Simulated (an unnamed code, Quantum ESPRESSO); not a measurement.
# Tuning the work function of Al(111), part 2 of 7

Which overlayers raise and which lower the work function of Al(111), and does electronegativity predict it?

Quantum ESPRESSO 7.5; plane-wave DFT, PBE, GBRV ultrasoft pseudopotentials; geometry by the unnamed code with PAW datasets.

So far. Step 2 (Geometry from the unnamed code, clean face):  Held were the atoms numbered 1, 2 and 3; the forces quoted are those on the free ones.

### 3. SCF with pw.x, clean face

The effective screening medium with bc1 puts vacuum on both sides and removes the images along the normal. The slab must sit about z = 0, symmetry is kept, and the .esm1 file holds the planar potential.

Level of this step: plane-wave DFT, PBE, GBRV ultrasoft pseudopotentials (Quantum ESPRESSO 7.5).

clean.esm.in

```
&control
  prefix = 'clean.esm'
  outdir = './out'
  pseudo_dir = './pseudo'
  calculation = 'scf'
  tprnfor = .true.
/
&system
  ibrav = 0
  nat = 5
  ntyp = 1
  ecutwfc = 40
  ecutrho = 200
  occupations = 'smearing'
  smearing = 'mv'
  degauss = 0.02
  assume_isolated = 'esm'
  esm_bc = 'bc1'
/
&electrons
  conv_thr = 1e-07
  mixing_beta = 0.4
  electron_maxstep = 120
  mixing_mode = 'local-TF'
/
ATOMIC_SPECIES
  Al  26.9815  al_pbe_v1.uspp.F.UPF
CELL_PARAMETERS angstrom
  2.86378246382125 0.00000000000000 0.00000000000000
  1.43189123191063 2.48010836458159 0.00000000000000
  0.00000000000000 0.00000000000000 25.35307436090000
ATOMIC_POSITIONS crystal
  Al  0.666666666667 0.666666666667 -0.184741999732
  Al  0.000000000000 0.000000000000 -0.092513792732
  Al  0.333333333333 0.333333333333 -0.000285585732
  Al  0.666666666667 0.666666666667 0.091613756870
  Al  0.000000000000 -0.000000000000 0.184741999732
K_POINTS automatic
  12 12 1 0 0 0
```

On the command line:

```
OMP_NUM_THREADS=1 mpirun -n 2 pw.x -nk 2 -in clean.esm.in > clean.esm.out
```

The program printed:

```text
Program PWSCF v.7.5 starts
[citation notice left out]

     Parallel version (MPI & OpenMP), running on       2 processor cores
     Number of MPI processes:                 2
     Threads/MPI process:                     1

     MPI processes distributed on     1 nodes
[...]
Current dimensions of program PWSCF are:
     Max number of different atomic species (ntypx) = 10
     Max number of k-points (npk) =  40000
     Max angular momentum in pseudopotentials (lmaxx) =  4
     Message from routine setup:
     using ibrav=0 with symmetry is DISCOURAGED, use correct ibrav instead

     K-points division:     npool     =       2
     Subspace diagonalization in iterative solution of the eigenvalue problem:
     a serial algorithm will be used

     G-vector sticks info
     --------------------
     sticks:   dense  smooth     PW     G-vecs:    dense   smooth      PW
     Sum         409     313    109                57983    41341    7729

     Using Slab Decomposition

     bravais-lattice index     =            0
     lattice parameter (alat)  =       5.4118  a.u.
     unit-cell volume          =    1215.1724 (a.u.)^3
     number of atoms/cell      =            5
     number of atomic types    =            1
     number of electrons       =        15.00
     number of Kohn-Sham states=           12
     kinetic-energy cutoff     =      40.0000  Ry
     charge density cutoff     =     200.0000  Ry
     scf convergence threshold =      1.0E-07
     mixing beta               =       0.4000
     number of iterations used =            8  local-TF  mixing
     Exchange-correlation= SLA  PW   PBE  PBE
                           (   1   4   3   4   0   0   0)

     Effective Screening Medium Method
     =================================
     Boundary Conditions: Vacuum-Slab-Vacuum
     total charge in unit cell        =   0.0000
     grid points for fit at edges     =        4

     celldm(1)=   5.411765  celldm(2)=   0.000000  celldm(3)=   0.000000
     celldm(4)=   0.000000  celldm(5)=   0.000000  celldm(6)=   0.000000

     crystal axes: (cart. coord. in units of alat)
               a(1) = (   1.000000   0.000000   0.000000 )
               a(2) = (   0.500000   0.866025   0.000000 )
               a(3) = (   0.000000   0.000000   8.853003 )

     reciprocal axes: (cart. coord. in units 2 pi/alat)
               b(1) = (  1.000000 -0.577350  0.000000 )
               b(2) = (  0.000000  1.154701  0.000000 )
               b(3) = (  0.000000  0.000000  0.112956 )

     PseudoPot. # 1 for Al read from file:
     ./pseudo/al_pbe_v1.uspp.F.UPF
     Pseudo is Ultrasoft + core correction, Zval =  3.0
     Generated by new atomic code, or converted to UPF format
     Using radial grid of  893 points,  3 beta functions with:
                l(1) =   0
                l(2) =   1
                l(3) =   2
     Q(r) pseudized with  8 coefficients,  rinner =    0.900   0.900   0.900
                                                       0.900   0.900

     atomic species   valence    mass     pseudopotential
     Al                3.00    26.98150     Al( 1.00)

      6 Sym. Ops. (no inversion) found

   Cartesian axes

     site n.     atom                  positions (alat units)
         1        Al     tau(   1) = (   1.0000000   0.5773503  -1.6355215  )
         2        Al     tau(   2) = (   0.0000000   0.0000000  -0.8190249  )
         3        Al     tau(   3) = (   0.5000000   0.2886751  -0.0025283  )
         4        Al     tau(   4) = (   1.0000000   0.5773503   0.8110569  )
         5        Al     tau(   5) = (   0.0000000   0.0000000   1.6355215  )

     number of k points=    19  Marzari-Vanderbilt smearing, width (Ry)=  0.0200
                       cart. coord. in units 2pi/alat
        k(    1) = (   0.0000000   0.0000000   0.0000000), wk =   0.0138889
        k(    2) = (   0.0000000   0.0962250   0.0000000), wk =   0.0833333
        k(    3) = (   0.0000000   0.1924501   0.0000000), wk =   0.0833333
        k(    4) = (   0.0000000   0.2886751   0.0000000), wk =   0.0833333
        k(    5) = (   0.0000000   0.3849002   0.0000000), wk =   0.0833333
        k(    6) = (   0.0000000   0.4811252   0.0000000), wk =   0.0833333
        k(    7) = (   0.0000000  -0.5773503   0.0000000), wk =   0.0416667
        k(    8) = (   0.0833333   0.1443376   0.0000000), wk =   0.0833333
        k(    9) = (   0.0833333   0.2405626   0.0000000), wk =   0.1666667
        k(   10) = (   0.0833333   0.3367877   0.0000000), wk =   0.1666667
[...]
k(   19) = (   0.3333333  -0.5773503   0.0000000), wk =   0.0277778

     Dense  grid:    57983 G-vectors     FFT dimensions: (  25,  25, 216)

     Smooth grid:    41341 G-vectors     FFT dimensions: (  24,  24, 200)

     Initial potential from superposition of free atoms

     starting charge      14.9877, renormalised to      15.0000

     negative rho (up, down):  1.603E-04 0.000E+00
     Starting wfcs are   20 randomized atomic wfcs

     Self-consistent Calculation

     iteration #  1     ecut=    40.00 Ry     beta= 0.40
     Davidson diagonalization with overlap
     ethr =  1.00E-02,  avg # of iterations =  5.1

     negative rho (up, down):  4.172E-06 0.000E+00

     total energy              =     -33.34329044 Ry
     estimated scf accuracy    <       0.20316059 Ry

     iteration #  2     ecut=    40.00 Ry     beta= 0.40
[...]
negative rho (up, down):  2.162E-08 0.000E+00

[...]
total energy              =     -33.47081276 Ry
     estimated scf accuracy    <       0.19271179 Ry

     iteration #  3     ecut=    40.00 Ry     beta= 0.40
[...]
total energy              =     -33.46138138 Ry
     estimated scf accuracy    <       0.11551806 Ry

     iteration #  4     ecut=    40.00 Ry     beta= 0.40
[...]
negative rho (up, down):  7.773E-06 0.000E+00

[...]
total energy              =     -33.46811620 Ry
     estimated scf accuracy    <       0.01383837 Ry

     iteration #  5     ecut=    40.00 Ry     beta= 0.40
[...]
c_bands:  3 eigenvalues not converged
     c_bands:  3 eigenvalues not converged
     c_bands:  3 eigenvalues not converged
     c_bands:  1 eigenvalues not converged
[...]
total energy              =     -33.48531379 Ry
     estimated scf accuracy    <       0.00455436 Ry

     iteration #  6     ecut=    40.00 Ry     beta= 0.40
[...]
c_bands:  3 eigenvalues not converged
     c_bands:  4 eigenvalues not converged
     c_bands:  3 eigenvalues not converged
     c_bands:  1 eigenvalues not converged
[...]
total energy              =     -33.48890187 Ry
     estimated scf accuracy    <       0.00675645 Ry

     iteration #  7     ecut=    40.00 Ry     beta= 0.40
[...]
c_bands:  2 eigenvalues not converged
     c_bands:  1 eigenvalues not converged
[...]
total energy              =     -33.49116295 Ry
     estimated scf accuracy    <       0.04254033 Ry

     iteration #  8     ecut=    40.00 Ry     beta= 0.40
[...]
c_bands:  1 eigenvalues not converged
[...]
total energy              =     -33.48730358 Ry
     estimated scf accuracy    <       0.04521826 Ry

     iteration #  9     ecut=    40.00 Ry     beta= 0.40
[...]
total energy              =     -33.48736666 Ry
     estimated scf accuracy    <       0.01017868 Ry

     iteration # 10     ecut=    40.00 Ry     beta= 0.40
[...]
c_bands:  1 eigenvalues not converged
[...]
negative rho (up, down):  2.059E-06 0.000E+00

[...]
total energy              =     -33.48598681 Ry
     estimated scf accuracy    <       0.00855974 Ry

     iteration # 11     ecut=    40.00 Ry     beta= 0.40
[...]
c_bands:  3 eigenvalues not converged
     c_bands:  1 eigenvalues not converged
[...]
negative rho (up, down):  2.144E-05 0.000E+00

[...]
total energy              =     -33.49043723 Ry
     estimated scf accuracy    <       0.05844247 Ry

     iteration # 12     ecut=    40.00 Ry     beta= 0.40
[...]
c_bands:  1 eigenvalues not converged
[...]
negative rho (up, down):  8.883E-04 0.000E+00

[...]
total energy              =     -33.48256648 Ry
     estimated scf accuracy    <       0.03565953 Ry

     iteration # 13     ecut=    40.00 Ry     beta= 0.40
[...]
c_bands:  4 eigenvalues not converged
[...]
negative rho (up, down):  8.253E-04 0.000E+00

[...]
total energy              =     -33.48595255 Ry
     estimated scf accuracy    <       0.00035602 Ry

     iteration # 14     ecut=    40.00 Ry     beta= 0.40
[...]
c_bands:  1 eigenvalues not converged
     c_bands:  2 eigenvalues not converged
     c_bands:  1 eigenvalues not converged
     c_bands:  2 eigenvalues not converged
     c_bands:  3 eigenvalues not converged
     c_bands:  1 eigenvalues not converged
[...]
negative rho (up, down):  7.225E-04 0.000E+00

[...]
total energy              =     -33.48651787 Ry
     estimated scf accuracy    <       0.00116844 Ry

[...]
iteration # 23     ecut=    40.00 Ry     beta= 0.40
[...]
negative rho (up, down):  2.356E-04 0.000E+00

[...]
total energy              =     -33.48619575 Ry
     estimated scf accuracy    <       0.00001167 Ry

     iteration # 24     ecut=    40.00 Ry     beta= 0.40
[...]
negative rho (up, down):  1.048E-04 0.000E+00

[...]
total energy              =     -33.48618566 Ry
     estimated scf accuracy    <       0.00003904 Ry

     iteration # 25     ecut=    40.00 Ry     beta= 0.40
[...]
negative rho (up, down):  1.312E-04 0.000E+00

[...]
total energy              =     -33.48616730 Ry
     estimated scf accuracy    <       0.00000198 Ry

     iteration # 26     ecut=    40.00 Ry     beta= 0.40
[...]
c_bands:  1 eigenvalues not converged
[...]
negative rho (up, down):  1.698E-04 0.000E+00

[...]
total energy              =     -33.48615935 Ry
     estimated scf accuracy    <       0.00000016 Ry

     iteration # 27     ecut=    40.00 Ry     beta= 0.40
[...]
c_bands:  1 eigenvalues not converged
[...]
negative rho (up, down):  1.654E-04 0.000E+00

[...]
total energy              =     -33.48616073 Ry
     estimated scf accuracy    <       0.00000094 Ry

     iteration # 28     ecut=    40.00 Ry     beta= 0.40
[...]
negative rho (up, down):  1.718E-04 0.000E+00

[...]
total energy              =     -33.48615980 Ry
     estimated scf accuracy    <       0.00000065 Ry

     iteration # 29     ecut=    40.00 Ry     beta= 0.40
[...]
negative rho (up, down):  1.783E-04 0.000E+00

[...]
total energy              =     -33.48615728 Ry
     estimated scf accuracy    <       0.00000121 Ry

     iteration # 30     ecut=    40.00 Ry     beta= 0.40
[...]
negative rho (up, down):  1.863E-04 0.000E+00

[...]
End of self-consistent calculation

          k = 0.0000 0.0000 0.0000 (  5293 PWs)   bands (ev):

   -14.9952 -14.2939 -13.1837 -11.6708  -9.7466  -7.7093  -5.2767  -2.9119
    -1.0822  -0.1108   0.0695   1.5991

          k = 0.0000 0.0962 0.0000 (  5287 PWs)   bands (ev):

   -14.8282 -14.1275 -13.0182 -11.5064  -9.5830  -7.5514  -5.1203  -2.7582
    -0.9242   0.0514   0.2329   1.7517

          k = 0.0000 0.1925 0.0000 (  5235 PWs)   bands (ev):

   -14.3282 -13.6292 -12.5227 -11.0146  -9.0940  -7.0788  -4.6559  -2.3116
    -0.4802   0.4961   0.6882   1.1630

          k = 0.0000 0.2887 0.0000 (  5207 PWs)   bands (ev):

   -13.4982 -12.8023 -11.7007 -10.1996  -8.2869  -6.2967  -3.9230  -2.1311
    -1.3302  -1.1993  -0.2268   0.4223

          k = 0.0000 0.3849 0.0000 (  5190 PWs)   bands (ev):

   -12.3435 -11.6520 -10.5585  -9.0703  -7.1870  -5.2811  -4.6065  -3.9102
    -2.8979  -2.5884  -1.4654  -0.3334

          k = 0.0000 0.4811 0.0000 (  5162 PWs)   bands (ev):

   -10.8718 -10.1875  -9.1089  -7.6685  -7.0361  -6.4560  -5.6454  -5.0680
    -3.7563  -3.7205  -1.9320  -1.2960

[...]
the Fermi energy is    -4.1061 ev

!    total energy              =     -33.48615720 Ry
     estimated scf accuracy    <       0.00000001 Ry
     smearing contrib. (-TS)   =      -0.00036205 Ry
     internal energy E=F+TS    =     -33.48579515 Ry

     The total energy is F=E-TS. E is the sum of the following terms:
     one-electron contribution =     832.96978689 Ry
     hartree contribution      =    -415.62064535 Ry
     xc contribution           =     -21.28282111 Ry
     ewald contribution        =    -429.55211557 Ry

     convergence has been achieved in  30 iterations

     negative rho (up, down):  1.863E-04 0.000E+00

     Forces acting on atoms (cartesian axes, Ry/au):

     atom    1 type  1   force =     0.00000000    0.00000000   -0.00217537
     atom    2 type  1   force =     0.00000000    0.00000000    0.00290893
     atom    3 type  1   force =     0.00000000    0.00000000   -0.00078613
     atom    4 type  1   force =     0.00000000    0.00000000    0.00002948
     atom    5 type  1   force =     0.00000000    0.00000000    0.00005747

     Total force =     0.003717     Total SCF correction =     0.000141

[...]
=------------------------------------------------------------------------------=
   JOB DONE.
=------------------------------------------------------------------------------=
[...]
```

Hardware: 2 MPI ranks of Arm Neoverse V2, shared host.

Numbers from this step:

```
free energy                                                    : -455.6024 eV
Fermi energy                                                   : -4.106 eV
vacuum line at the lower end of the cell, over the Fermi level : 4.108 eV
vacuum line at the upper end of the cell, over the Fermi level : 4.104 eV
```

Electrostatic potential energy of an electron; zero at the Fermi level. The potential energy, planar mean by z:

```csv
z (Å),"potential energy, planar mean (eV)"
-12.5,4.11
-12.0,4.11
-11.5,4.11
-11.0,4.11
-10.5,4.11
-10.0,4.11
-9.5,4.11
-9.0,4.11
-8.5,4.10
-8.0,4.10
-7.5,4.06
-7.0,3.94
-6.5,3.52
-6.0,2.11
-5.5,-2.21
-5.0,-11.1
-4.5,-13.0
-4.0,-4.48
-3.5,-0.510
-3.0,-4.88
-2.5,-13.3
-2.0,-10.7
-1.5,-2.17
-1.0,-1.03
-0.5,-7.97
0.0,-14.2
0.5,-7.69
1.0,-0.974
1.5,-2.44
2.0,-11.1
2.5,-13.1
3.0,-4.48
3.5,-0.384
4.0,-4.46
4.5,-13.0
5.0,-11.1
5.5,-2.21
6.0,2.11
6.5,3.52
7.0,3.94
7.5,4.06
8.0,4.09
8.5,4.10
9.0,4.10
9.5,4.10
10.0,4.10
10.5,4.10
11.0,4.10
11.5,4.10
12.0,4.10
12.5,4.10
```

The vacuum levels are read from the outermost 0.7 Å of the cell on either side.

The run needed 30 iterations to bring the estimated error under 1e-07 Ry; the largest force on any atom, held or free, is 0.07 eV/Å.

Inside the slab this potential holds the local part of the pseudopotentials, which can be repulsive at the nuclei; only its value in the vacuum has a meaning of its own.

### 4. Projected density of states, clean face

Projections on atomic orbitals tell which layers and orbitals hold the states near the zero of energy.

clean.pdos.in

```
&projwfc
  prefix = 'clean.esm'
  outdir = './out'
  filpdos = 'clean.pdos'
  Emin = -12.106
  Emax = -0.106
  DeltaE = 0.1
  ngauss = 0
  degauss = 0.01
/
```

On the command line:

```
OMP_NUM_THREADS=1 mpirun -n 2 projwfc.x -in clean.pdos.in > clean.pdos.out
```

The program printed:

```text
[banner, memory and clock lines left out]
Program PROJWFC v.7.5 starts

          URL

     ./out/clean.esm.save/

     IMPORTANT: XC functional enforced from input :
     Exchange-correlation= PBE
                           (   1   4   3   4   0   0   0)
     Any further DFT definition will be discarded
     Please, verify this is what you really want

     negative rho (up, down):  1.863E-04 0.000E+00

     Gaussian broadening (read from input): ngauss,degauss=   0    0.010000

     Calling projwave ....

  Problem Sizes
  natomwfc =           20
  nbnd     =           12
  nkstot   =           19
  npwx     =         2646
  nkb      =           45

     Atomic states used for projection
     (read from pseudopotential files):

     state #   1: atom   1 (Al ), wfc  1 (l=0 m= 1)
     state #   2: atom   1 (Al ), wfc  2 (l=1 m= 1)
     state #   3: atom   1 (Al ), wfc  2 (l=1 m= 2)
     state #   4: atom   1 (Al ), wfc  2 (l=1 m= 3)
     state #   5: atom   2 (Al ), wfc  1 (l=0 m= 1)
     state #   6: atom   2 (Al ), wfc  2 (l=1 m= 1)
     state #   7: atom   2 (Al ), wfc  2 (l=1 m= 2)
     state #   8: atom   2 (Al ), wfc  2 (l=1 m= 3)
     state #   9: atom   3 (Al ), wfc  1 (l=0 m= 1)
     state #  10: atom   3 (Al ), wfc  2 (l=1 m= 1)
     state #  11: atom   3 (Al ), wfc  2 (l=1 m= 2)
     state #  12: atom   3 (Al ), wfc  2 (l=1 m= 3)
     state #  13: atom   4 (Al ), wfc  1 (l=0 m= 1)
     state #  14: atom   4 (Al ), wfc  2 (l=1 m= 1)
     state #  15: atom   4 (Al ), wfc  2 (l=1 m= 2)
     state #  16: atom   4 (Al ), wfc  2 (l=1 m= 3)
     state #  17: atom   5 (Al ), wfc  1 (l=0 m= 1)
     state #  18: atom   5 (Al ), wfc  2 (l=1 m= 1)
     state #  19: atom   5 (Al ), wfc  2 (l=1 m= 2)
     state #  20: atom   5 (Al ), wfc  2 (l=1 m= 3)

[... projections of each state ...]
Lowdin Charges:

     Atom #   1: total charge =   2.9436, s =  1.0267,
     Atom #   1: total charge =   2.9436, p =  1.9169, pz=  0.5751, px=  0.6709, py=  0.6709,
     Atom #   2: total charge =   2.9561, s =  0.9417,
     Atom #   2: total charge =   2.9561, p =  2.0143, pz=  0.6756, px=  0.6694, py=  0.6694,
     Atom #   3: total charge =   2.9606, s =  0.9468,
     Atom #   3: total charge =   2.9606, p =  2.0138, pz=  0.6825, px=  0.6657, py=  0.6657,
     Atom #   4: total charge =   2.9565, s =  0.9431,
     Atom #   4: total charge =   2.9565, p =  2.0134, pz=  0.6747, px=  0.6694, py=  0.6694,
     Atom #   5: total charge =   2.9439, s =  1.0294,
     Atom #   5: total charge =   2.9439, p =  1.9146, pz=  0.5724, px=  0.6711, py=  0.6711,
     Spilling Parameter:   0.0160

Note: The following floating-point exceptions are signalling: IEEE_DIVIDE_BY_ZERO IEEE_UNDERFLOW_FLAG
Note: The following floating-point exceptions are signalling: IEEE_DIVIDE_BY_ZERO IEEE_UNDERFLOW_FLAG
```

This step gave:

| Item | Value |
| --- | --- |
| spilling of the projection | 0.016 |

Projected DOS an atom over height of the atomic layer and energy from the Fermi level. Columns are the atomic layers from the bottom up.

Ten even steps from '0' (0.155 states/eV) to '9' (0.600 states/eV), each cell a mean:
```
85958
76367
64446
64446
75567
86768
31213
64446
33143
54545
87978
31013
34243
65456
22422
21011
44444
11211
01210
33233
01110
01110
```
Columns: height of the atomic layer (Å) from -4.68 to 4.68; rows upwards: energy from the Fermi level (eV) from -8.00 to 1.40.

The atomic orbitals miss 1.6 % of the occupied states; for empty states the projections can miss much more.

[end of part 2 of 7]

[Logs are printed without paths, hosts, clocks, repeated set-up lines and the standing remarks that a program may print on its own settings, such as how far it seeks lower states.]

[Hosts, paths, dates, database ids (printed as entryN), source tags and the programs' standing remarks are cut or masked in the printed files.]

[Maps of the electrostatic potential energy from the unnamed code leave out the sawtooth potential of an applied field or a dipole correction, so their vacuum need not be flat; planar profiles and work functions include it.]
